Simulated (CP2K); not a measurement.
# Inner-shell spectrum of 2-methylthiophene

Wanted: line positions and strengths at the C K edge of 2-methylthiophene.

Method: linear-response TDDFT with core-valence separation, all-electron GAPW, in CP2K 2026.2.

## 1. The starting structure

Bond lengths: C1–C2 1.490 Å, C2–C3 1.380 Å, C3–C4 1.425 Å, C4–C5 1.377 Å, C2–S6 1.712 Å, C5–S6 1.710 Å, C1–H7 1.095 Å, C1–H8 1.095 Å, C1–H9 1.095 Å, C3–H10 1.083 Å, C4–H11 1.083 Å, C5–H12 1.081 Å. Angles: C1–C2–C3 128.5°, C1–C2–S6 119.8°, C3–C2–S6 111.6°, C2–C1–H7 110.8°, C2–C1–H8 110.8°, C2–C1–H9 110.9°, H7–C1–H8 108.7°, H7–C1–H9 107.8°, H8–C1–H9 107.8°, C2–C3–C4 112.3°, C2–C3–H10 123.5°, C4–C3–H10 124.3°, C3–C4–C5 112.0°, C3–C4–H11 124.6°.

## 2. Relaxing the start structure

The start structure is a rough guess, built from the bonding pattern.

The input, run.inp:

```
&GLOBAL
  PROJECT mol
  RUN_TYPE GEO_OPT
  PRINT_LEVEL LOW
  PREFERRED_DIAG_LIBRARY SCALAPACK
&END GLOBAL
&MOTION
  &GEO_OPT
    OPTIMIZER BFGS
    MAX_ITER 60
    MAX_FORCE 6.0E-4
    MAX_DR 6.0E-3
    RMS_DR 3.0E-3
  &END GEO_OPT
&END MOTION
&FORCE_EVAL
  &DFT
    BASIS_SET_FILE_NAME BASIS_MOLOPT_UZH
    POTENTIAL_FILE_NAME POTENTIAL_UZH
    CHARGE 0
    &MGRID
      CUTOFF 320
      REL_CUTOFF 40
    &END MGRID
    &SCF
      EPS_SCF 1.0E-6
      MAX_SCF 60
    &END SCF
    &XC
      &XC_FUNCTIONAL PBE
      &END XC_FUNCTIONAL
    &END XC
  &END DFT
  &SUBSYS
    &CELL
      ABC 13 13 13
      PERIODIC XYZ
    &END CELL
    &TOPOLOGY
      &CENTER_COORDINATES
      &END CENTER_COORDINATES
    &END TOPOLOGY
    &COORD
      C    -1.989200    0.204400    0.017700
      C    -0.500000    0.162000    0.026100
      C     0.330400   -0.921600   -0.176500
      C     1.708600   -0.569300   -0.092200
      C     1.882500    0.770700    0.171700
      S     0.391500    1.595000    0.316200
      H    -2.373800    0.541800    0.985800
      H    -2.354300    0.883200   -0.760000
      H    -2.407500   -0.788000   -0.181000
      H    -0.032000   -1.922900   -0.376300
      H     2.530200   -1.263500   -0.218800
      H     2.813500    1.308200    0.287200
    &END COORD
    &KIND C
      BASIS_SET TZV2P-MOLOPT-PBE-GTH-q4
      POTENTIAL GTH-PBE-q4
    &END KIND
    &KIND S
      BASIS_SET TZV2P-MOLOPT-PBE-GTH-q6
      POTENTIAL GTH-PBE-q6
    &END KIND
    &KIND H
      BASIS_SET TZV2P-MOLOPT-PBE-GTH-q1
      POTENTIAL GTH-PBE-q1
    &END KIND
  &END SUBSYS
&END FORCE_EVAL
```

Command:

```bash
OMP_NUM_THREADS=2 cp2k.psmp -i run.inp -o run.out
```

Numbers of over 12 decimals in the logs are rounded to 6 here.

Log:

```text
 [... set-up and first SCF ...]
    17 DIIS/Diag.  0.58E-06    1.2     0.00000068       -42.2025283071 -1.44E-12
  *** SCF run converged in    17 steps ***
  Electronic density on regular grids:        -31.9999999999        0.0000000001
  Core density on regular grids:               31.9999999973       -0.0000000027
  Total charge density on r-space grids:       -0.0000000027
  Total charge density g-space grids:          -0.0000000027
  Overlap energy of the core charge distribution:               2.83817e-06
[...]
Total charge density on r-space grids:       -0.0000000026
  Total charge density g-space grids:          -0.0000000026
  Overlap energy of the core charge distribution:               2.61821e-06
  Self energy of the core charge distribution:                -99.269338
  Core Hamiltonian energy:                                     29.174865
  Hartree energy:                                              40.973837
  Exchange-correlation energy:                                -13.082803
  Total energy:                                               -42.203436
 ENERGY| Total FORCE_EVAL ( QS ) energy [hartree]            -42.203436
```

Elapsed: 2.6 min, on 2 threads of Arm Neoverse V2, shared host; peak memory 1.2 GiB.

The optimisation converged. Bond lengths (Å): C1–C2 1.498, C2–C3 1.379, C2–S6 1.733, C3–C4 1.425, C4–C5 1.375, C5–S6 1.721, C–H 1.085 to 1.100.

## 3. C K edge, PBEh(45%), aug-cc-pVDZ

One atom of each bonding pattern is excited: C1 (bonded to C and 3 H), C2 (bonded to 2 C and S), C3 (bonded to 2 C and H), C4 (bonded to 2 C and H) and C5 (bonded to C, S and H).

The input, run.inp:

```
&GLOBAL
  PROJECT mol
  RUN_TYPE ENERGY
  PRINT_LEVEL LOW
  PREFERRED_DIAG_LIBRARY SCALAPACK
&END GLOBAL
&FORCE_EVAL
  &DFT
    BASIS_SET_FILE_NAME EMSL_BASIS_SETS
    POTENTIAL_FILE_NAME POTENTIAL
    AUTO_BASIS RI_XAS MEDIUM
    CHARGE 0
    &MGRID
      CUTOFF 300
      REL_CUTOFF 50
      NGRIDS 5
    &END MGRID
    &QS
      METHOD GAPW
    &END QS
    &POISSON
      PERIODIC NONE
      PSOLVER WAVELET
    &END POISSON
    &SCF
      SCF_GUESS ATOMIC
      EPS_SCF 1.0E-07
      MAX_SCF 60
    &END SCF
    &XC
      &XC_FUNCTIONAL
        &HYB_GGA_XC_PBEH
          _BETA 0.45
        &END HYB_GGA_XC_PBEH
      &END XC_FUNCTIONAL
      &HF
        FRACTION 0.45
        &MEMORY
          MAX_MEMORY 6000
        &END MEMORY
      &END HF
    &END XC
    &XAS_TDP
      &DONOR_STATES
        DEFINE_EXCITED BY_INDEX
        ATOM_LIST 1 2 3 4 5
        STATE_TYPES 1s 1s 1s 1s 1s
        N_SEARCH 10
        LOCALIZE
      &END DONOR_STATES
      TAMM_DANCOFF T
      N_EXCITED 30
      GRID C 150 200
      &KERNEL
        RI_REGION 3
        &XC_FUNCTIONAL
          &HYB_GGA_XC_PBEH
            _BETA 0.45
          &END HYB_GGA_XC_PBEH
        &END XC_FUNCTIONAL
        &EXACT_EXCHANGE
          FRACTION 0.45
        &END EXACT_EXCHANGE
      &END KERNEL
    &END XAS_TDP
    &LOCALIZE
    &END LOCALIZE
  &END DFT
  &SUBSYS
    &CELL
      ABC 14 14 14
      PERIODIC NONE
    &END CELL
    &TOPOLOGY
      &CENTER_COORDINATES
      &END CENTER_COORDINATES
    &END TOPOLOGY
    &COORD
      C    -2.005800    0.200098    0.014956
      C    -0.507679    0.177105    0.026890
      C     0.331128   -0.898666   -0.172248
      C     1.714260   -0.565529   -0.089240
      C     1.918208    0.767884    0.175222
      S     0.423295    1.608692    0.319657
      H    -2.421871    0.530116    0.977994
      H    -2.402630    0.870725   -0.761154
      H    -2.387634   -0.808979   -0.187048
      H    -0.042778   -1.901585   -0.373746
      H     2.524273   -1.280194   -0.220215
      H     2.857229    1.300334    0.288933
    &END COORD
    &KIND C
      BASIS_SET aug-cc-pVDZ
      POTENTIAL ALL
    &END KIND
    &KIND S
      BASIS_SET aug-cc-pVDZ
      POTENTIAL ALL
    &END KIND
    &KIND H
      BASIS_SET aug-cc-pVDZ
      POTENTIAL ALL
    &END KIND
  &END SUBSYS
&END FORCE_EVAL
```

Log:

```text
[banner, memory and clock lines left out]
 [... set-up lines ...]
 [... banner ...]
 TOTAL NUMBERS AND MAXIMUM NUMBERS
  Total number of            - Atomic kinds:                                   3
                             - Atoms:                                         12
                             - Shell sets:                                    78
                             - Shells:                                        86
                             - Primitive Cartesian functions:                151
                             - Cartesian basis functions:                    208
                             - Spherical basis functions:                    196
  Maximum angular momentum of the orbital basis functions:                     2
 SCF PARAMETERS         Density guess:                                    ATOMIC
                        max_scf:                                              60
                        max_scf_history:                                       0
                        max_diis:                                              4
                        eps_scf:                                        1.00E-07
                        eps_scf_history:                                0.00E+00
                        eps_diis:                                       1.00E-01
                        eps_eigval:                                     1.00E-05
                        level_shift [a.u.]:                             0.000000
                        Mixing method:                           DIRECT_P_MIXING
                        No outer SCF
 Extrapolation method: initial_guess
 Number of electrons:                                                         52
 Number of occupied orbitals:                                                 26
 Number of molecular orbitals:                                                26
 Number of orbital functions:                                                196
 Number of independent orbital functions:                                    196
 SCF WAVEFUNCTION OPTIMIZATION
  Step     Update method      Time    Convergence         Total energy    Change
     1 P_Mix/Diag. 0.40E+00   16.3     1.74586533      -593.8588172038 -5.94E+02
     2 P_Mix/Diag. 0.40E+00    3.3     1.03622048      -592.9037456914  9.55E-01
     3 P_Mix/Diag. 0.40E+00    3.3     0.61879950      -592.4699935294  4.34E-01
     4 P_Mix/Diag. 0.40E+00    3.3     0.36794872      -592.2621272445  2.08E-01
     5 P_Mix/Diag. 0.40E+00    3.3     0.21817527      -592.1568274994  1.05E-01
     6 P_Mix/Diag. 0.40E+00    3.4     0.12882645      -592.1008425512  5.60E-02
     7 P_Mix/Diag. 0.40E+00    3.4     0.07564599      -592.0699264591  3.09E-02
     8 DIIS/Diag.  0.15E-02    3.4     0.05016004      -592.0523764968  1.75E-02
     9 DIIS/Diag.  0.19E-03    3.3     0.00011240      -592.0275726576  2.48E-02
    10 DIIS/Diag.  0.13E-03    3.4     0.00073091      -592.0275727212 -6.36E-08
    11 DIIS/Diag.  0.11E-03    3.4     0.00035420      -592.0275728354 -1.14E-07
    12 DIIS/Diag.  0.17E-04    3.3     0.00002427      -592.0275728648 -2.93E-08
    13 DIIS/Diag.  0.39E-05    3.3     0.00000394      -592.0275728652 -4.08E-10
    14 DIIS/Diag.  0.17E-05    3.3     0.00000238      -592.0275728652 -5.37E-11
    15 DIIS/Diag.  0.19E-05    3.3     0.00000158      -592.0275728652 -9.09E-13
    16 DIIS/Diag.  0.14E-06    3.3     0.00000034      -592.0275728652 -4.32E-12
    17 DIIS/Diag.  0.16E-06    3.3     0.00000015      -592.0275728652  0.00E+00
    18 DIIS/Diag.  0.31E-07    3.3     0.00000002      -592.0275728652 -4.55E-13
  *** SCF run converged in    18 steps ***
  Electronic density on regular grids:        -35.7382031286       16.2617968714
  Core density on regular grids:               52.0000000000       -0.0000000000
  Hard and soft densities (Lebedev):         -233.5387564200     -217.2769595706
  Total Rho_soft + Rho1_hard - Rho1_soft      -51.9999999780
  Total charge density (r-space):               0.0000000220
  Total Rho_soft + Rho0_soft (g-space):         0.0000001334
  Overlap energy of the core charge distribution:               9.49515e-06
  Self energy of the core charge distribution:               -325.970069
  Core Hamiltonian energy:                                   -262.170438
  Hartree energy:                                             108.527600
  Exchange-correlation energy:                                 -9.642648
  Hartree-Fock Exchange energy:                               -23.878126
  GAPW| Exc from hard and soft atomic rho1:                   -21.213650
  GAPW| local Eh = 1 center integrals:                        -57.680251
  Total energy:                                              -592.027573
  !===========================================================================!
  !                              XAS TDP                                      !
  !    Starting TDDFPT driven X-rays absorption spectroscopy calculations     !
  !===========================================================================!
  # Create and initialize the XAS_TDP environment
 LOCALIZE| The spread relative to a set of orbitals is computed
 LOCALIZE| Orbitals to be localized: Those with index between          1 and       10
 LOCALIZE| Spread defined by the Berry phase operator
[...]
[... set-up lines ...]
  XAS_TDP| Exact Exchange Kernel: Yes
  EXACT_EXCHANGE| Scale: 0.450
  EXACT_EXCHANGE| Potential : Coulomb
  EXACT_EXCHANGE| EPS_SCREENING: 1.0E-08
  XAS_TDP| Overlap matrix occupation:  1.00
  # Localizing core orbitals for better identification
    Spread Functional     sum_in -w_i ln(|z_in|^2)    sum_in w_i(1-|z_in|^2)
                          sum_in w_i(1-|z_in|^2)/n
    Initial Spread (Berry) :                 1.6087441504        1.6051865208
                                             0.1605186521
    Localization by iterative Jacobi rotation
    Localization  for spin   1 converged in   2895 iterations
    Spread Functional     sum_in -w_i ln(|z_in|^2)    sum_in w_i(1-|z_in|^2)
                          sum_in w_i(1-|z_in|^2)/n
    Total Spread (Berry) :                   1.2991086627        1.2971606623
                                             0.1297160662
  # Diagonalize localized MOs wrt the KS matrix in the subspace of each excited
    atom for better donor state identification.
  # Assign the relevant subset of the   10  lowest energy MOs to excited atoms
                    Associated    Associated        Distance to   MO spread (Ang^2)
  Spin  MO index    atom index     atom kind    MO center (Ang)   -w_i ln(|z_ij|^2)
     1         2             2             C          3.549E-05           2.755E-02
     1         3             5             C          3.319E-05           2.756E-02
     1         4             1             C          1.197E-05           2.757E-02
     1         5             4             C          1.116E-05           2.757E-02
     1         6             3             C          1.204E-05           2.757E-02
  # Integrating the xc kernel on the atomic grids ...
      Excited atom, natoms in RI_REGION:
                 1                    8
                 2                   10
                 3                    9
                 4                    8
                 5                    7
  # Computing the RI 3-center Coulomb integrals ...
  # Computing the RI 3-center Exchange integrals for batch    1(/   3) of 2 atoms of kind: C
  # Start of calculations for donor state of type 1s for atom   3 of kind C
    The following localized MO(s) have been associated with the donor state(s)
    based on the overlap with the components of a minimal STO basis:
                                             Spin   MO index     overlap(sum)
                                                1          6          0.97666
    The next best overlap for spin 1 is 0.00000 for MO with index    1
    Mulliken population analysis retricted to the associated MO(s) yields:
                                                  Spin  MO index     charge
                                                     1         6      0.975
    Calculations done:
    First singlet XAS excitation energy (eV):                281.832740
  # Start of calculations for donor state of type 1s for atom   4 of kind C
    The following localized MO(s) have been associated with the donor state(s)
    based on the overlap with the components of a minimal STO basis:
                                             Spin   MO index     overlap(sum)
                                                1          5          0.98113
    The next best overlap for spin 1 is 0.00000 for MO with index    1
    Mulliken population analysis retricted to the associated MO(s) yields:
                                                  Spin  MO index     charge
                                                     1         5      0.980
    Calculations done:
    First singlet XAS excitation energy (eV):                281.751410
  # Computing the RI 3-center Exchange integrals for batch    2(/   3) of 1 atoms of kind: C
  # Start of calculations for donor state of type 1s for atom   5 of kind C
    The following localized MO(s) have been associated with the donor state(s)
    based on the overlap with the components of a minimal STO basis:
                                             Spin   MO index     overlap(sum)
                                                1          3          0.98263
    The next best overlap for spin 1 is 0.00000 for MO with index    1
    Mulliken population analysis retricted to the associated MO(s) yields:
                                                  Spin  MO index     charge
                                                     1         3      0.982
    Calculations done:
    First singlet XAS excitation energy (eV):                281.883363
  # Computing the RI 3-center Exchange integrals for batch    3(/   3) of 2 atoms of kind: C
  # Start of calculations for donor state of type 1s for atom   1 of kind C
    The following localized MO(s) have been associated with the donor state(s)
    based on the overlap with the components of a minimal STO basis:
                                             Spin   MO index     overlap(sum)
                                                1          4          0.98891
    The next best overlap for spin 1 is 0.00000 for MO with index    1
    Mulliken population analysis retricted to the associated MO(s) yields:
                                                  Spin  MO index     charge
                                                     1         4      0.988
    Calculations done:
    First singlet XAS excitation energy (eV):                283.664341
  # Start of calculations for donor state of type 1s for atom   2 of kind C
    The following localized MO(s) have been associated with the donor state(s)
    based on the overlap with the components of a minimal STO basis:
                                             Spin   MO index     overlap(sum)
                                                1          2          0.98220
    The next best overlap for spin 1 is 0.00000 for MO with index    1
    Mulliken population analysis retricted to the associated MO(s) yields:
                                                  Spin  MO index     charge
                                                     1         2      0.981
    Calculations done:
    First singlet XAS excitation energy (eV):                282.081301
  !===========================================================================!
  !     End of TDDFPT driven X-rays absorption spectroscopy calculations      !
  !===========================================================================!
 ENERGY| Total FORCE_EVAL ( QS ) energy [hartree]           -592.027573
```

The job ended after 98 s (2 threads; peak memory 2.3 GiB).

196 basis functions. The leading line of an atom is its first one with 35 % of the strongest within 2.5 eV of its lowest line over the strength cut. The first lines with a strength over 0.0015, states within 0.01 eV together:

| atom | energy (eV) | states | strength, one atom |
| --- | --- | --- | --- |
| C1 (bonded to C and 3 H) | 283.66 | 1 | 0.0026 |
|  | 284.03 | 1 | 0.0047 |
|  | 284.69 | 1 | 0.0206 |
|  | 285.17 | 1 | 0.0185 |
|  | 285.39 | 1 | 0.0024 |
|  | 285.87 | 1 | 0.0018 |
|  | 286.18 | 1 | 0.0027 |
| C2 (bonded to 2 C and S) | 282.08 | 1 | 0.0523 |
|  | 284.50 | 1 | 0.0355 |
|  | 285.95 | 1 | 0.0016 |
|  | 286.03 | 1 | 0.0019 |
|  | 286.57 | 1 | 0.0026 |
|  | 286.73 | 1 | 0.0029 |
|  | 287.27 | 1 | 0.0041 |
| C3 (bonded to 2 C and H) | 281.83 | 1 | 0.0429 |
|  | 283.91 | 1 | 0.0115 |
|  | 284.14 | 1 | 0.0099 |
|  | 284.80 | 1 | 0.0019 |
|  | 285.11 | 1 | 0.0034 |
|  | 285.18 | 1 | 0.0022 |
|  | 285.59 | 1 | 0.0025 |
| C4 (bonded to 2 C and H) | 281.75 | 1 | 0.0460 |
|  | 284.18 | 1 | 0.0099 |
|  | 284.24 | 1 | 0.0100 |
|  | 284.93 | 1 | 0.0037 |
|  | 285.15 | 1 | 0.0021 |
|  | 285.80 | 1 | 0.0019 |
|  | 286.09 | 1 | 0.0022 |
| C5 (bonded to C, S and H) | 281.88 | 1 | 0.0490 |
|  | 284.31 | 1 | 0.0302 |
|  | 284.83 | 1 | 0.0134 |
|  | 285.81 | 1 | 0.0041 |
|  | 286.48 | 2 | 0.0033 |
|  | 286.92 | 1 | 0.0021 |
|  | 287.02 | 1 | 0.0042 |

On this uncorrected scale the thresholds (GW2X ionisation energy less its shift, from the run below) lie at C1 286.1, C2 286.9, C3 285.9, C4 286.0 and C5 286.6 eV; lines above them are discretised continuum.

Broadened with Gaussians of full width 0.5 eV, alike atoms added (oscillator strength per eV; rows of zeros left out):

| E (eV) | sum | C1 | C2 | C3 |
| --- | --- | --- | --- | --- |
| 281.25 | 0.008 | 0.000 | 0.000 | 0.002 |
| 281.50 | 0.087 | 0.000 | 0.002 | 0.024 |
| 281.75 | 0.266 | 0.000 | 0.029 | 0.075 |
| 282.00 | 0.273 | 0.000 | 0.091 | 0.059 |
| 282.25 | 0.109 | 0.000 | 0.072 | 0.012 |
| 282.50 | 0.016 | 0.000 | 0.014 | 0.001 |
| 282.75 | 0.001 | 0.000 | 0.001 | 0.000 |
| 283.25 | 0.001 | 0.001 | 0.000 | 0.000 |
| 283.50 | 0.008 | 0.004 | 0.000 | 0.003 |
| 283.75 | 0.033 | 0.008 | 0.000 | 0.019 |
| 284.00 | 0.092 | 0.010 | 0.004 | 0.035 |
| 284.25 | 0.158 | 0.010 | 0.034 | 0.023 |
| 284.50 | 0.161 | 0.027 | 0.067 | 0.007 |
| 284.75 | 0.118 | 0.042 | 0.033 | 0.006 |
| 285.00 | 0.084 | 0.040 | 0.004 | 0.011 |
| 285.25 | 0.063 | 0.039 | 0.001 | 0.011 |
| 285.50 | 0.037 | 0.017 | 0.001 | 0.010 |
| 285.75 | 0.041 | 0.008 | 0.004 | 0.011 |
| 286.00 | 0.043 | 0.010 | 0.007 | 0.007 |
| 286.25 | 0.038 | 0.011 | 0.006 | 0.008 |
| 286.50 | 0.063 | 0.025 | 0.009 | 0.016 |
| 286.75 | 0.088 | 0.045 | 0.010 | 0.014 |
| 287.00 | 0.072 | 0.036 | 0.007 | 0.008 |
| 287.25 | 0.072 | 0.037 | 0.010 | 0.007 |
| 287.50 | 0.088 | 0.045 | 0.014 | 0.007 |
| 287.75 | 0.083 | 0.028 | 0.015 | 0.014 |
| 288.00 | 0.073 | 0.023 | 0.008 | 0.015 |
| 288.25 | 0.049 | 0.019 | 0.005 | 0.006 |
| 288.50 | 0.047 | 0.022 | 0.007 | 0.002 |
| 288.75 | 0.056 | 0.024 | 0.010 | 0.002 |
| 289.00 | 0.044 | 0.011 | 0.017 | 0.001 |
| 289.25 | 0.040 | 0.007 | 0.020 | 0.002 |
| 289.50 | 0.035 | 0.004 | 0.012 | 0.007 |

[end of part 1 of 3]

[Banner, clock and machine lines of the logs are left out without a mark of their own.]

[Logs are printed without paths, hosts, clocks, repeated set-up lines and the standing remarks that a program may print on its own settings, such as how far it seeks lower states.]

[Hosts, paths, dates, database ids (printed as entryN), source tags and the programs' standing remarks are cut or masked in the printed files.]
